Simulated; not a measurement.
# One crystal, many levels of theory: GaS/GaS (GaSe type multilayer)

What gap does each level of theory give for GaS/GaS (GaSe type multilayer), and in what time?

Program: an electronic-structure code. Level of theory: density functionals, hybrids and G0W0, plane waves, PAW. Results are calculated unless marked as measured.

## (1) Starting point

The cell holds 8 atoms: 4 Ga and 4 S. Its edges and angles: a = 3.593 Å, b = 3.593 Å, c = 47.900 Å, α = 90.0°, β = 90.0°, γ = 120.0°. Regions: layer 1 (GaS), 4 atoms (2 Ga and 2 S); layer 2 (GaS), 4 atoms (2 Ga and 2 S). Vacuum lies along c.

The structure was relaxed with PBE-D3(BJ). The runs that relaxed it are not among those shown. The Coulomb interaction is cut off across the vacuum.

The logs state that the PAW files were generated under PBE.

## (2) PBE on the 6×6×1 mesh

Levels along a band path and on the mesh show where this functional puts the band edges.

This step: DFT, PBE, plane waves, PAW; PAW set soft_1.

input.yaml

```yaml
crystal:
  lattice:
    - [3.592628867, 0.0, 0.0]
    - [-1.7963144335, 3.1113078652, 0.0]
    - [0.0, 0.0, 47.9]
  atoms:
    - { symbol: Ga, position: [0.3333333333, 0.6666666667, 0.444875124] }
    - { symbol: Ga, position: [0.3333333333, 0.6666666667, 0.393736938] }
    - { symbol: S, position: [0.6666666667, 0.3333333333, 0.467582251] }
    - { symbol: S, position: [0.6666666667, 0.3333333333, 0.3709468182] }
    - { symbol: Ga, position: [0.6666666667, 0.3333333333, 0.606263062] }
    - { symbol: Ga, position: [0.6666666667, 0.3333333333, 0.555124876] }
    - { symbol: S, position: [0.3333333333, 0.6666666667, 0.6290531818] }
    - { symbol: S, position: [0.3333333333, 0.6666666667, 0.532417749] }
  periodic: [true, true, false]
kpoints:
  mp_grid: { grid: [6, 6, 1] }
  band_path:
    path:
      - [0, 0, 0]
      - [0.5, 0, 0]
      - [0.3333333333333, 0.3333333333333, 0]
      - [0, 0, 0]
    npoints: 10
hamiltonian:
  xc: pbe
  pseudopotentials: { kind: paw, paw: { folder: soft_1 } }
scf:
  occupations: { method: fermi_dirac, width: 0.02 }
  n_extra_bands: 6
output:
  eigenvalues: true
  write_density: true
  write_potential: true
  elf: true
  volumetric_format: npy
```

On the command line:

```console
$ dft run input.yaml --threads 3 --pin off --max-ram 92160MiB --backend cuda --events-out ev --progress --plain --runs-dir out --devices 1 --max-vram 13GiB
```

Numbers of over 12 decimals in the logs are rounded to 6 here.

The program printed:

```text
scf.n_extra_bands = 6 over 38 filled bands (N_el = 76.0): the run solves 44 bands
GPUs: using 1 of 1 available (devices: 1).
Engine: dft, x86_64-unknown-linux-gnu
Pseudopotentials: kind: paw
Pseudopotential: Ga, paw, valence charge 13, recommended cutoff 420 eV (normal), soft_1/Ga.paw
Pseudopotential: S, paw, valence charge 6, recommended cutoff 420 eV (normal), soft_1/S.paw
Functional definition: PBE
  parameter kappa = 0.804
  parameter beta = 0.066725
  exchange = pbe_x(kappa = kappa, mu = beta*pi^2/3)
  correlation = pbe_c(beta = beta)
device memory: the entry about to start is reckoned to put 5.9 GiB on a device that reports 61.9 GiB free (of which the cap on the GPU budget leaves the run 13.0 GiB)
GPU FFT provider: cuFFT
GPU libraries: cuBLAS 13.8.2, cuFFT 12.4.0, cuSOLVER 12.3.4
Crystal: 8 atoms, lattice volume = 535.415 Å³
Basis set: ecut = 420 eV, 10265 PW (Γ)
Bands: 44, of which v1, the nominal top of the filled ones, is band 38 counted from 1 (37 counted from 0)
Symmetry: 12 space group operations
Space group: P-3m1 (ITA 164), of the structure as read, at distance tolerance 8.1e-5 Å
k-points: 7 of 36
Non-local potential: Ga, projectors of the file, l = 0: 2, l = 1: 2, l = 2: 3, l = 3: 1
Non-local potential: S, projectors of the file, l = 0: 2, l = 1: 2, l = 2: 1
PAW form: soft (Blöchl's): semilocal exchange-correlation on the pseudo side does not see the compensation charge
PAW one-centre angular grid: Ga, 590 points (default); XC on 64 Gauss nodes
PAW one-centre angular grid: S, 110 points (default); XC on 64 Gauss nodes
Initial density: superposition of atomic densities (neutral atoms: chi_scale 0, normalization atom)
Initial wavefunctions: pseudopotential atomic-orbital guess
GPU buffer pool allocated for 202500 grid points (all kernels)
GPU transforms: local potential and band sums: pruned to the plane-wave sphere, on 25×25×324
Functional: x = pbe(κ = 0.804, μ = 0.219515), c = pbe(β = 0.066725)
SCF iter   1: F=—  HF=-18746.404907 eV  |F-HF|=—  |Δ(HF+E_count)|=         —  Δρ=2.49e-2  dr2=3.78e0  ethr=3.10e-3  ⟨swp⟩=12.6  Hψ=1878  notcnv=0
preconditioner: auto → Resta (q_TF=auto, 1.971 Å⁻¹)  ε∞=2.1  [insulator: Δε(μ)=2.366 eV  Ē_g=13.326 eV  σ=0.020 eV  W_gap=1.00  n_scr=30 (ndim 8)  ℏωp=14.0 eV  f_vac=0.665  D(μ)=0.00/eV (n_scr^D=0)  ε∞_Penn≈2.1  vacuum switching on, ρ_ref=1.3e-2 e/Å³]
SCF iter   2: F=—  HF=-18745.589180 eV  |F-HF|=—  |Δ(HF+E_count)|=   8.16e-1  Δρ=1.31e-2  dr2=7.18e-1  ethr=3.10e-3  ⟨swp⟩=4.9  Hψ=817  notcnv=0  defer=14
SCF iter   3: F=—  HF=-18745.540989 eV  |F-HF|=—  |Δ(HF+E_count)|=   4.82e-2  Δρ=5.66e-3  dr2=1.60e-1  ethr=9.45e-4  ⟨swp⟩=4.1  Hψ=670  notcnv=0  defer=14
SCF iter   4: F=—  HF=-18745.531348 eV  |F-HF|=—  |Δ(HF+E_count)|=   9.64e-3  Δρ=1.58e-3  dr2=9.52e-3  ethr=2.11e-4  ⟨swp⟩=3.6  Hψ=722  notcnv=0  defer=14
SCF iter   5: F=—  HF=-18745.532157 eV  |F-HF|=—  |Δ(HF+E_count)|=   8.09e-4  Δρ=4.05e-4  dr2=2.81e-3  ethr=1.25e-5  ⟨swp⟩=3.0  Hψ=800  notcnv=0  defer=14
SCF iter   6: F=—  HF=-18745.531763 eV  |F-HF|=—  |Δ(HF+E_count)|=   3.94e-4  Δρ=1.98e-4  dr2=5.22e-4  ethr=3.70e-6  ⟨swp⟩=2.6  Hψ=625  notcnv=0  defer=14
SCF iter   7: F=—  HF=-18745.531884 eV  |F-HF|=—  |Δ(HF+E_count)|=   1.21e-4  Δρ=9.43e-5  dr2=8.83e-5  ethr=6.86e-7  ⟨swp⟩=3.6  Hψ=636  notcnv=0  defer=14
SCF iter   8: F=—  HF=-18745.532074 eV  |F-HF|=—  |Δ(HF+E_count)|=   1.91e-4  Δρ=3.11e-5  dr2=7.73e-6  ethr=1.16e-7  ⟨swp⟩=2.9  Hψ=644  notcnv=0  defer=14
SCF iter   9: F=—  HF=-18745.532082 eV  |F-HF|=—  |Δ(HF+E_count)|=   7.54e-6  Δρ=5.92e-6  dr2=3.40e-7  ethr=1.02e-8  ⟨swp⟩=3.0  Hψ=662  notcnv=0  defer=14
SCF iter  10: F=-18745.532082 eV  HF=-18745.532082 eV  |F-HF|=1.99e-9  |Δ(HF+E_count)|=   2.02e-7  Δρ=1.43e-6  dr2=1.13e-8  ethr=1.32e-10  ⟨swp⟩=16.3  Hψ=1327  notcnv=0
SCF 1 converged in 10 iterations: F = -18745.532082 eV  dr2 = 1.13e-8
[...]
device memory: the entry about to start is reckoned to put 4.2 GiB on a device that reports 69.3 GiB free (of which the cap on the GPU budget leaves the run 13.0 GiB)
NSCF: frozen V_eff on 31 k-points
WARN: The output density's exchange-correlation potential varies sharply where the density is thin. Do not read a vacuum level from v_tot or v_xc, or from such a field of the output density. On a cell that repeats whose density bears no net charge and no dipole along the vacuum's axis use v_es (v_loc + v_h of the components); under efield.dipole_correction with no amplitude use v_es + v_field, which holds any externa [...]
SCF converged after 10 iterations
Free energy (F): -18745.532082 eV
Harris-Foulkes:  -18745.532082 eV  (|F-HF|=1.99e-9)
Internal energy: -18745.532082 eV  (E = F + TS)
E sigma→0 (E₀):  -18745.532082 eV
Fermi energy:    -4.923382 eV
--- Per-component energies (eV) ---
  E_band       = -1219.071115
  E_kinetic    = 867.848832
  E_local      = -339622.513348  (includes V_loc(G=0)·N_el)
  E_nonlocal   = -233.489173
  E_hartree    = 169994.447970
  E_xc         = -607.604024
  E_vxc        = -552.841357  (∫ρ·V_xc dr)
  E_paw        = -10400.406274  (= ΣΔE_a)
  E_vpaw       = -1666.974206  (= ΣTr[D̂ρ^β])
  E_aug_tail   = -0.000848  (compensation charges beyond the density's cutoff)
  E_ewald      = 161256.184782
  E_smearing   = -0.000000  (= −TS)
  E_closure    = 0.000000  (closes the sum)
  Σ components = -18745.532082   (vs F -18745.532082, Δ=0.00e0)
--- Band table (eV; the first three rows and the last of 7) ---
  k-point 0: bands = [... 34 lower, -6.9813, -6.9813, -6.6793, -5.9757, -3.7800, -3.4101, -2.6731, -2.5627, ... 2 higher]
  k-point 1: bands = [... 34 lower, -7.3746, -7.3232, -6.4376, -6.0029, -2.7709, -2.6496, -2.4260, -2.2781, ... 2 higher]
  k-point 2: bands = [... 34 lower, -7.9604, -7.8935, -6.7342, -6.6838, -3.6348, -3.3630, -3.1514, -2.9552, ... 2 higher]
  k-point 6: bands = [... 34 lower, -7.9200, -7.9200, -7.5324, -7.5324, -3.6711, -3.4074, -2.3834, -2.3834, ... 2 higher]
```

The job ended after 6.8 s (1 × NVIDIA H100 80GB HBM3 (shared by 6 runs) with 3 threads of AMD EPYC 7R13 (Zen 3), shared host; peak memory 1 GiB).

This step gave:

- filled bands: 38
- gap: 2.079 eV
- valence top at: k = (0.100, 0.000, 0.000)
- conduction bottom at: M
- least direct gap: 2.196 eV
- cell height: 47.9 Å
- thickness between outer atoms: 12.36 Å
- ionisation potential (top face): 5.947 eV
- electron affinity (top face): 3.868 eV

Over mesh and path the gap is 2.079 eV, from k = (0.100, 0.000, 0.000) to k = (0.500, 0.000, 0.000). The least direct gap found is 2.196 eV, at k = Γ. On the 6×6×1 mesh alone the same run gives 2.108 eV, so that mesh misses an edge of PBE: 2.108 − 2.079 = +0.029 eV. The program's warnings for this run: xc potential rough in thin density.

## (3) PBE+SOC on the 6×6×1 mesh

This run has two-component orbitals with spin-orbit coupling.

This step: DFT, PBE with spin-orbit coupling, plane waves, PAW; PAW set soft_1.

Edit input.yaml of step 2 so:

```diff
@@ -19,18 +19,17 @@
     path:
-      - [0, 0, 0]
-      - [0.5, 0, 0]
-      - [0.3333333333333, 0.3333333333333, 0]
-      - [0, 0, 0]
-    npoints: 10
+      - [0.0, 0.0, 0.0]
+      - [0.5, 0.0, 0.0]
+      - [0.3333333333, 0.3333333333, 0.0]
+      - [0.1, 0.0, 0.0]
+    npoints: 1
 hamiltonian:
   xc: pbe
-  pseudopotentials: { kind: paw, paw: { folder: soft_1 } }
+  pseudopotentials: { kind: paw_fr, paw: { folder: soft_1 } }
 scf:
-  occupations: { method: fermi_dirac, width: 0.02 }
-  n_extra_bands: 6
+  occupations: { method: fixed }
+  n_extra_bands: 12
+magnetization:
+  noncollinear: true
+  spin_orbit: true
 output:
   eigenvalues: true
-  write_density: true
-  write_potential: true
-  elf: true
-  volumetric_format: npy
```

The program printed:

```text
[...]
GPUs: using 1 of 1 available (devices: 1).
[...]
non-collinear run that drives no moment, with spin-orbit: no starting moment large enough to seed its density (crystal.atoms[].spin), no starting occupations that ask for one, no magnetisation constraint and no magnetic field, so the semilocal B_xc is pinned to zero
[...]
GPU FFT provider: cuFFT
GPU libraries: cuBLAS 13.8.2, cuFFT 12.4.0, cuSOLVER 12.3.4
Crystal: 8 atoms, lattice volume = 535.415 Å³
Basis set: ecut = 420 eV, 10265 PW (Γ)
Bands: 88, of which v1, the nominal top of the filled ones, is band 76 counted from 1 (75 counted from 0)
Symmetry: 12 space group operations + 12 with time reversal
[...]
k-points: 7 of 36
Projection manifold: j_resolved (fully-relativistic pseudo-atomic orbitals)
[...]
GPU buffer pool allocated for 202500 grid points (all kernels)
[...]
site 3: m = (+0.0000, +0.0000, +0.0000) μB, |m| = 0.0000 μB  (R = 0.97 Å)
  site 4: m = (+0.0000, +0.0000, +0.0000) μB, |m| = 0.0000 μB  (R = 0.97 Å)
  site 5: m = (+0.0000, +0.0000, +0.0000) μB, |m| = 0.0000 μB  (R = 0.97 Å)
  site 6: m = (+0.0000, +0.0000, +0.0000) μB, |m| = 0.0000 μB  (R = 0.97 Å)
  site 7: m = (+0.0000, +0.0000, +0.0000) μB, |m| = 0.0000 μB  (R = 0.97 Å)
Free energy (F): -18745.874207 eV
[...]
Internal energy: -18745.874207 eV  (E = F + TS)
E sigma→0 (E₀):  -18745.874207 eV
Fermi energy:    -5.973274 eV
[...]
--- Band table (eV; the first three rows and the last of 7) ---
  k-point 0: bands = [... 72 lower, -6.6739, -6.6739, -5.9733, -5.9733, -3.7794, -3.7794, -3.4098, -3.4098, ... 8 higher]
  k-point 1: bands = [... 72 lower, -6.4363, -6.4363, -6.0019, -6.0019, -2.7704, -2.7704, -2.6494, -2.6494, ... 8 higher]
  k-point 2: bands = [... 72 lower, -6.7334, -6.7334, -6.6831, -6.6831, -3.6347, -3.6347, -3.3630, -3.3630, ... 8 higher]
  k-point 6: bands = [... 72 lower, -7.5424, -7.5424, -7.5226, -7.5226, -3.6708, -3.6708, -3.4063, -3.4063, ... 8 higher]
[key lines of the parts left out:]
SCF converged after 11 iterations
Magnetization: |M| = 0.0000 μB,  M = (+0.0000, +0.0000, +0.0000) μB
```

Wall time 14 s (1 × NVIDIA H100 80GB HBM3 (shared by 6 runs) with 3 threads); peak memory 1.1 GiB; 21 s of CPU time.

Numbers from this step:

- gap: 2.078 eV
- valence top at: k = (0.100, 0.000, 0.000)
- conduction bottom at: M
- least direct gap: 2.194 eV
- cell height: 47.9 Å
- thickness between outer atoms: 12.36 Å
- ionisation potential (top face): 5.946 eV
- electron affinity (top face): 3.867 eV

Over mesh and listed points the gap is 2.078 eV, from k = (0.100, 0.000, 0.000) to k = (0.500, 0.000, 0.000). The least direct gap found is 2.194 eV, at k = Γ. On the 6×6×1 mesh alone the same run gives 2.106 eV, so that mesh misses an edge of PBE+SOC: 2.106 − 2.078 = +0.028 eV. PBE+SOC against PBE: 2.078 − 2.079 = −0.001 eV, with the same mesh, set of files (read in its fully relativistic form for the spin-orbit run) and cutoff, and both edges at the same k points. The spin-orbit run sees mesh and listed points alone, so its gap is an upper bound: the coupling can move an edge off these points, and the change over the zone, its sign included where it is small, is not known.

## (4) HSE06 on the 6×6×1 mesh

HSE06 mixes in a quarter of exact exchange at short range.

This step: DFT, HSE06, plane waves, PAW; PAW set soft_1.

Edit input.yaml of step 3 so:

```diff
@@ -25,10 +25,7 @@
 hamiltonian:
-  xc: pbe
-  pseudopotentials: { kind: paw_fr, paw: { folder: soft_1 } }
+  xc: hse06
+  pseudopotentials: { kind: paw, paw: { folder: soft_1 } }
 scf:
   occupations: { method: fixed }
-  n_extra_bands: 12
-magnetization:
-  noncollinear: true
-  spin_orbit: true
+  n_extra_bands: 6
 output:
```

The program printed:

```text
[...]
GPUs: using 1 of 1 available (devices: 1).
[...]
davidson cushion auto → on  (no smearing: the cushion is to keep the highest requested band from converging to the state above it; pin scf.eigensolver.cushion to override)
[...]
GPU FFT provider: cuFFT
GPU libraries: cuBLAS 13.8.2, cuFFT 12.4.0, cuSOLVER 12.3.4
Crystal: 8 atoms, lattice volume = 535.415 Å³
Basis set: ecut = 420 eV, 10265 PW (Γ)
[...]
k-point 0: bands = [... 34 lower, -7.6724, -7.6724, -7.2908, -6.5431, -3.3551, -2.9873, -2.2564, -2.1403, ... 2 higher]
  k-point 1: bands = [... 34 lower, -8.1002, -8.0432, -7.0558, -6.5938, -2.2959, -2.1774, -2.0659, -1.8951, ... 2 higher]
  k-point 2: bands = [... 34 lower, -8.7406, -8.6671, -7.3617, -7.3168, -3.4321, -3.1459, -2.7257, -2.5109, ... 2 higher]
  k-point 6: bands = [... 34 lower, -8.7369, -8.7369, -8.2171, -8.2171, -3.5547, -3.2813, -1.8851, -1.8851, ... 2 higher]
  the weakly bound empty levels are not read free of the cell's end (exact_exchange)
[key lines of the parts left out:]
Free energy (F): -18749.887495 eV
Fermi energy:    -6.543066 eV
```

It took 45 s on 1 × NVIDIA H100 80GB HBM3 (shared by 6 runs) with 3 threads; peak memory 2 GiB; 72 s of CPU time.

This step gave:

```yaml
gap: 2.805 eV
valence_top_at: k = (0.100, 0.000, 0.000)
conduction_bottom_at: M
least_direct_gap: 3.188 eV
ionisation_potential_top_face: 6.528 eV
electron_affinity_top_face: 3.723 eV
exact_exchange_fraction: 0.25
```

Over mesh and listed points the gap is 2.805 eV, from k = (0.100, 0.000, 0.000) to k = (0.500, 0.000, 0.000). The least direct gap found is 3.188 eV, at k = Γ. On the 6×6×1 mesh alone the same run gives 2.820 eV, so that mesh misses an edge of HSE06: 2.820 − 2.805 = +0.015 eV. HSE06 against PBE: 2.805 − 2.079 = +0.726 eV, with the same mesh, files and cutoff, and both edges at the same k points.

(Continued in part 2 of 2.)

[Paths, hosts, dates, memory and timing lines, banners, echoed tables and standing remarks are left out of the program output.]

[Logs are printed without paths, hosts, clocks, repeated set-up lines and the standing remarks that a program may print on its own settings, such as how far it seeks lower states.]

[Runs of the session that timed out or met a known fault of the program may be left out.]

[Cells called generated may have been cut or substituted from an entry of the Crystallography Open Database or the Materials Project.]

[Hosts, paths, dates, database ids (printed as entryN), source tags and the programs' standing remarks are cut or masked in the printed files.]
